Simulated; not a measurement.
# Rh(111) / 2 × (2 Zn(0001), 2 Rh(111)) / Rh(111): do interface resistances add?, part 2 of 3

Wanted: transmission through repeats of Rh(111) / 2 × (2 Zn(0001), 2 Rh(111)) / Rh(111).

unnamed code; plane-wave DFT, PBE, PAW files; ballistic transport by layer matching (Landauer), zero bias.

So far, transmission per spin nearest the Fermi level: step 2 (with 2 films) 0.480.

**3. With 3 films, bilayers 3**

The stack now holds 3 films; the k-mesh follows the cell, and the energies span -0.27 to 0.27 eV.

System of this step: Rh(111) / 3 × (2 Zn(0001), 2 Rh(111)) / Rh(111). The cell holds 18 atoms: 12 Rh and 6 Zn. Cell: a = 2.689 Å, b = 2.689 Å, c = 40.921 Å, α = 90.0°, β = 90.0°, γ = 120.0°. It derives from Rh and Zn. Regions: lead, 8 atoms (8 Rh); films, 10 atoms (6 Zn and 4 Rh). The structure is stacked along c, and the current runs across the ab planes.

Input file input.yaml:

```yaml
crystal:
  lattice:
    - [2.6891977995, 0.0, 0.0]
    - [-1.3445988998, 2.3289136102, 0.0]
    - [0.0, 0.0, 40.9206970089]
  atoms:
    - { symbol: Rh, position: [0.0, 0.0, 0.0268289762] }
    - { symbol: Rh, position: [0.3333333333, 0.6666666667, 0.0804869285] }
    - { symbol: Rh, position: [0.6666666667, 0.3333333333, 0.1341448808] }
    - { symbol: Rh, position: [0.0, 0.0, 0.1878028331] }
    - { symbol: Zn, position: [0.3333333333, 0.6666666667, 0.2443071903] }
    - { symbol: Zn, position: [0.6666666667, 0.3333333333, 0.3036579523] }
    - { symbol: Rh, position: [0.0, 0.0, 0.3601623095] }
    - { symbol: Rh, position: [0.3333333333, 0.6666666667, 0.4138202618] }
    - { symbol: Zn, position: [0.6666666667, 0.3333333333, 0.470324619] }
    - { symbol: Zn, position: [0.0, 0.0, 0.529675381] }
    - { symbol: Rh, position: [0.3333333333, 0.6666666667, 0.5861797382] }
    - { symbol: Rh, position: [0.6666666667, 0.3333333333, 0.6398376905] }
    - { symbol: Zn, position: [0.0, 0.0, 0.6963420477] }
    - { symbol: Zn, position: [0.3333333333, 0.6666666667, 0.7556928097] }
    - { symbol: Rh, position: [0.6666666667, 0.3333333333, 0.8121971669] }
    - { symbol: Rh, position: [0.0, 0.0, 0.8658551192] }
    - { symbol: Rh, position: [0.3333333333, 0.6666666667, 0.9195130715] }
    - { symbol: Rh, position: [0.6666666667, 0.3333333333, 0.9731710238] }
kpoints:
  mp_grid: { grid: [16, 16, 1] }
hamiltonian:
  xc: pbe
scf:
  occupations: { method: fermi_dirac, width: 0.1 }
output:
  transmission:
    leads: [[0, 1]]
    kmesh: [32, 32]
    e_range: [-0.27, 0.27]
    de: 0.036
  write_potential: true
  write_density: true
  volumetric_format: npy
```

Started as:

```bash
> dft run input.yaml --threads 4 --pin off --max-ram 8192MiB --backend cpu --events-out ev --progress --plain --runs-dir out
```

Numbers of over 12 decimals in the logs are rounded to 6 here.

The log of the run:

```text
[...]
Crystal: 18 atoms, lattice volume = 256.283 Å³
Basis set: ecut = 420 eV, 5099 PW (Γ)
Bands: 166, of which v1, the nominal top of the filled ones, is band 138 counted from 1 (137 counted from 0)
Symmetry: 12 space group operations
[...]
k-points: 30 of 256
[...]
--- Transmission ---
  basis      : 55 plane waves across, 67 finite elements along
  points     : 102, standing for a mesh of 32 x 32
[...]
filled         : 10.7 meV under the level at which it is neutral
    channels       : 1.792969e0 a spin
[...]
slowest decay  : 0.0650 /Å at (0.4062, 0.1875)
  junction   : crystal 0 to crystal 0, 0.70 to 39.42 Å
    transmission   : 4.399812e-1 a spin
[...]
resistance     : 1.4046e-3 Ω µm² beyond half of each lead's own
[key lines of the parts left out:]
SCF converged after 10 iterations
Free energy (F): -96749.887595 eV
Fermi energy:    18.230352 eV
```

Wall time 1.9 min (4 threads of Arm Neoverse V2, shared host); peak memory 1.6 GiB.

This step gave:

```
free energy                                                                : -96749.8876 eV
energy at zero smearing                                                    : -96749.5607 eV
Fermi energy                                                               : 18.23 eV
step of the lead's potential                                               : 8.7 meV
conductance of the junction                                                : 5.39e14 S/m²
junction conductance per cell                                              : 0.4360 G₀
estimated errors of the junction's conductance                             : 1.1, 2.7, 6, 11.6, 0.2 % (energy step, band edges, k-mesh, leads' steps, distance from neutral)
area resistance that the stack adds (contact term taken off, spin by spin) : 1.405 fΩ m²
```

Per spin. Transmission, zone mean against energy, zero at the Fermi level:

```tsv
energy (eV)	transmission, zone mean
-0.270	0.432
-0.234	0.441
-0.198	0.464
-0.162	0.453
-0.126	0.483
-0.090	0.452
-0.054	0.435
-0.018	0.434
0.018	0.440
0.054	0.407
0.090	0.431
0.126	0.554
0.162	0.498
0.198	0.422
0.234	0.384
0.270	0.385
```

The conductance of the junction is 5.4e14 S/m², 10 % under the 6.0e14 S/m² of the last finished run, no more than the error estimates, leads' steps apart, of 5.1 and 6 % together. The estimate from the leads' steps, 12 %, is larger still.

**4. With 4 films, bilayers 4**

The stack now holds 4 films; the k-mesh follows the cell, and the energies span -0.27 to 0.27 eV.

System of this step: Rh(111) / 4 × (2 Zn(0001), 2 Rh(111)) / Rh(111). The cell holds 22 atoms: 14 Rh and 8 Zn. Its edges and angles: a = 2.689 Å, b = 2.689 Å, c = 50.194 Å, α = 91.5°, β = 88.5°, γ = 120.0°. It derives from Rh and Zn. Regions: lead, 8 atoms (8 Rh); films, 14 atoms (8 Zn and 6 Rh). The structure is stacked along c, and the current runs across the ab planes.

Input file input.yaml:

```yaml
crystal:
  lattice:
    - [2.6891977995, 0.0, 0.0]
    - [-1.3445988998, 2.3289136102, 0.0]
    - [1.3445988998, -0.7763045367, 50.1694877277]
  atoms:
    - { symbol: Rh, position: [0.9927056567, 0.0072943433, 0.02188303] }
    - { symbol: Rh, position: [0.3114503033, 0.6885496967, 0.06564909] }
    - { symbol: Rh, position: [0.63019495, 0.36980505, 0.1094151499] }
    - { symbol: Rh, position: [0.9489395967, 0.0510604033, 0.1531812099] }
    - { symbol: Zn, position: [0.2669103542, 0.7330896458, 0.1992689374] }
    - { symbol: Zn, position: [0.5841072225, 0.4158927775, 0.2476783325] }
    - { symbol: Rh, position: [0.90207798, 0.09792202, 0.29376606] }
    - { symbol: Rh, position: [0.2208226267, 0.7791773733, 0.3375321199] }
    - { symbol: Zn, position: [0.5387933842, 0.4612066158, 0.3836198475] }
    - { symbol: Zn, position: [0.8559902525, 0.1440097475, 0.4320292425] }
    - { symbol: Rh, position: [0.17396101, 0.82603899, 0.47811697] }
    - { symbol: Rh, position: [0.4927056567, 0.5072943433, 0.52188303] }
    - { symbol: Zn, position: [0.8106764142, 0.1893235858, 0.5679707575] }
    - { symbol: Zn, position: [0.1278732825, 0.8721267175, 0.6163801525] }
    - { symbol: Rh, position: [0.44584404, 0.55415596, 0.6624678801] }
    - { symbol: Rh, position: [0.7645886867, 0.2354113133, 0.70623394] }
    - { symbol: Zn, position: [0.0825594442, 0.9174405558, 0.7523216675] }
    - { symbol: Zn, position: [0.3997563125, 0.6002436875, 0.8007310626] }
    - { symbol: Rh, position: [0.71772707, 0.28227293, 0.8468187901] }
    - { symbol: Rh, position: [0.0364717166, 0.9635282834, 0.8905848501] }
    - { symbol: Rh, position: [0.3552163633, 0.6447836367, 0.93435091] }
    - { symbol: Rh, position: [0.67396101, 0.32603899, 0.97811697] }
kpoints:
  mp_grid: { grid: [16, 16, 1] }
hamiltonian:
  xc: pbe
scf:
  occupations: { method: fermi_dirac, width: 0.1 }
output:
  transmission:
    leads: [[0, 1]]
    kmesh: [32, 32]
    e_range: [-0.27, 0.27]
    de: 0.036
  write_potential: true
  write_density: true
  volumetric_format: npy
```

The log of the run:

```text
[...]
Crystal: 22 atoms, lattice volume = 314.207 Å³
Basis set: ecut = 420 eV, 6245 PW (Γ)
Bands: 201, of which v1, the nominal top of the filled ones, is band 167 counted from 1 (166 counted from 0)
Symmetry: 4 space group operations
k-points: 73 of 256
[...]
--- Transmission ---
  basis      : 55 plane waves across, 81 finite elements along
  points     : 273, standing for a mesh of 32 x 32
[...]
filled         : 10.4 meV under the level at which it is neutral
    channels       : 1.792969e0 a spin
[...]
slowest decay  : 0.0645 /Å at (0.4062, 0.1875)
  junction   : crystal 0 to crystal 0, 0.70 to 48.67 Å
    transmission   : 4.156151e-1 a spin
[...]
resistance     : 1.5067e-3 Ω µm² beyond half of each lead's own
[key lines of the parts left out:]
SCF converged after 10 iterations
Free energy (F): -116194.035438 eV
Fermi energy:    17.867870 eV
```

Run time: 6.6 min. Hardware: 4 threads; peak memory 3.5 GiB.

Numbers from this step:

| Item | Value |
| --- | --- |
| free energy | -116194.0354 eV |
| energy at zero smearing | -116193.6428 eV |
| Fermi energy | 17.87 eV |
| step of the lead's potential | 8.9 meV |
| conductance of the junction | 5.11e14 S/m² |
| junction conductance per cell | 0.4132 G₀ |
| estimated errors of the junction's conductance | 0, 1, 6.6, 12, 0 % (energy step, band edges, k-mesh, leads' steps, distance from neutral) |
| area resistance that the stack adds (contact term taken off, spin by spin) | 1.507 fΩ m² |

Per spin. Transmission, zone mean against energy, zero at the Fermi level:

```tsv
energy (eV)	transmission, zone mean
-0.270	0.447
-0.234	0.418
-0.198	0.449
-0.162	0.448
-0.126	0.458
-0.090	0.434
-0.054	0.409
-0.018	0.406
0.018	0.416
0.054	0.400
0.090	0.431
0.126	0.539
0.162	0.489
0.198	0.438
0.234	0.332
0.270	0.352
```

The conductance of the junction is 5.1e14 S/m², 5.2 % under the 5.4e14 S/m² of the last finished run, within the error estimates, leads' steps apart, of 6 and 6.6 %. The estimate from the leads' steps, 12 %, is larger still.

**5. With 5 films, bilayers 5**

The stack now holds 5 films; the k-mesh follows the cell, and the energies span -0.27 to 0.27 eV.

System of this step: Rh(111) / 5 × (2 Zn(0001), 2 Rh(111)) / Rh(111). The cell holds 26 atoms: 16 Rh and 10 Zn. Its edges and angles: a = 2.689 Å, b = 2.689 Å, c = 59.439 Å, α = 88.7°, β = 91.3°, γ = 120.0°. It derives from Rh and Zn. Regions: lead, 8 atoms (8 Rh); films, 18 atoms (10 Zn and 8 Rh). The structure is stacked along c, and the current runs across the ab planes.

Input file input.yaml:

```yaml
crystal:
  lattice:
    - [2.6891977995, 0.0, 0.0]
    - [-1.3445988998, 2.3289136102, 0.0]
    - [-1.3445988998, 0.7763045367, 59.4182784464]
  atoms:
    - { symbol: Rh, position: [0.0061589376, 0.9938410624, 0.0184768127] }
    - { symbol: Rh, position: [0.3518101461, 0.6481898539, 0.0554304382] }
    - { symbol: Rh, position: [0.6974613546, 0.3025386454, 0.0923840637] }
    - { symbol: Rh, position: [0.0431125631, 0.9568874369, 0.1293376892] }
    - { symbol: Zn, position: [0.3894172005, 0.6105827995, 0.1682516016] }
    - { symbol: Zn, position: [0.7363752669, 0.2636247331, 0.2091258008] }
    - { symbol: Rh, position: [0.0826799044, 0.9173200956, 0.2480397131] }
    - { symbol: Rh, position: [0.4283311129, 0.5716688871, 0.2849933386] }
    - { symbol: Zn, position: [0.7746357503, 0.2253642497, 0.323907251] }
    - { symbol: Zn, position: [0.1215938167, 0.8784061833, 0.3647814502] }
    - { symbol: Rh, position: [0.4678984542, 0.5321015458, 0.4036953625] }
    - { symbol: Rh, position: [0.8135496627, 0.1864503373, 0.440648988] }
    - { symbol: Zn, position: [0.1598543001, 0.8401456999, 0.4795629004] }
    - { symbol: Zn, position: [0.5068123665, 0.4931876335, 0.5204370996] }
    - { symbol: Rh, position: [0.853117004, 0.146882996, 0.559351012] }
    - { symbol: Rh, position: [0.1987682125, 0.8012317875, 0.5963046375] }
    - { symbol: Zn, position: [0.5450728499, 0.4549271501, 0.6352185498] }
    - { symbol: Zn, position: [0.8920309163, 0.1079690837, 0.676092749] }
    - { symbol: Rh, position: [0.2383355538, 0.7616644462, 0.7150066614] }
    - { symbol: Rh, position: [0.5839867623, 0.4160132377, 0.7519602869] }
    - { symbol: Zn, position: [0.9302913997, 0.0697086003, 0.7908741992] }
    - { symbol: Zn, position: [0.2772494661, 0.7227505339, 0.8317483984] }
    - { symbol: Rh, position: [0.6235541036, 0.3764458964, 0.8706623108] }
    - { symbol: Rh, position: [0.9692053121, 0.0307946879, 0.9076159363] }
    - { symbol: Rh, position: [0.3148565206, 0.6851434794, 0.9445695618] }
    - { symbol: Rh, position: [0.6605077291, 0.3394922709, 0.9815231873] }
kpoints:
  mp_grid: { grid: [16, 16, 1] }
hamiltonian:
  xc: pbe
scf:
  occupations: { method: fermi_dirac, width: 0.1 }
output:
  transmission:
    leads: [[0, 1]]
    kmesh: [32, 32]
    e_range: [-0.27, 0.27]
    de: 0.036
  write_potential: true
  write_density: true
  volumetric_format: npy
```

The log of the run:

```text
[...]
Crystal: 26 atoms, lattice volume = 372.131 Å³
Basis set: ecut = 420 eV, 7393 PW (Γ)
Bands: 236, of which v1, the nominal top of the filled ones, is band 196 counted from 1 (195 counted from 0)
Symmetry: 4 space group operations
k-points: 73 of 256
[...]
--- Transmission ---
  basis      : 55 plane waves across, 95 finite elements along
  points     : 273, standing for a mesh of 32 x 32
[...]
filled         : 10.4 meV under the level at which it is neutral
    channels       : 1.792969e0 a spin
[...]
slowest decay  : 0.0646 /Å at (0.4062, 0.1875)
  junction   : crystal 0 to crystal 0, 0.70 to 57.92 Å
    transmission   : 4.425968e-1 a spin
[...]
resistance     : 1.5091e-3 Ω µm² beyond half of each lead's own
[key lines of the parts left out:]
SCF converged after 10 iterations
Free energy (F): -135638.182115 eV
Fermi energy:    17.618305 eV
```

The job ended after 12 min (4 threads; peak memory 4.7 GiB).

This step gave:

- free energy: -135638.1821 eV
- energy at zero smearing: -135637.7229 eV
- Fermi energy: 17.62 eV
- junction conductance per cell: 0.4127 G₀
- estimated errors of the junction's conductance: 1.7, 1.3, 6.8, 14.8, 0 % (energy step, band edges, k-mesh, leads' steps, distance from neutral)
- area resistance that the stack adds (contact term taken off, spin by spin): 1.509 fΩ m²

Per spin. Table of transmission, zone mean by energy, zero at the Fermi level:

```tsv
energy (eV)	transmission, zone mean
-0.270	0.410
-0.234	0.406
-0.198	0.433
-0.162	0.439
-0.126	0.454
-0.090	0.441
-0.054	0.409
-0.018	0.402
0.018	0.443
0.054	0.373
0.090	0.427
0.126	0.526
0.162	0.448
0.198	0.435
0.234	0.342
0.270	0.317
```

The conductance of the junction is 5.1e14 S/m², 0.12 % under the 5.1e14 S/m² of the last finished run, within the error estimates, leads' steps apart, of 6.6 and 6.8 %. The estimate from the leads' steps, 15 %, is larger still.

**6. The ladder**

Times are for 4 threads of Arm Neoverse V2, shared host. Results by setting:

```tsv
no.	bilayers	area resistance that the stack adds (contact term taken off, spin by spin) (fΩ m²)	conductance of the junction (S/m²)	time	memory (GiB)
1	2	1.214	6.01e14	7.1 min	1.6
2	3	1.405	5.39e14	1.9 min	1.6
3	4	1.507	5.11e14	6.6 min	3.5
4	5	1.509	5.11e14	12 min	4.7
```

(Part 2 of 3 ends here.)

[Logs are printed without paths, hosts, clocks, repeated set-up lines and the standing remarks that a program may print on its own settings, such as how far it seeks lower states.]

[Hosts, paths, dates, database ids (printed as entryN), source tags and the programs' standing remarks are cut or masked in the printed files.]
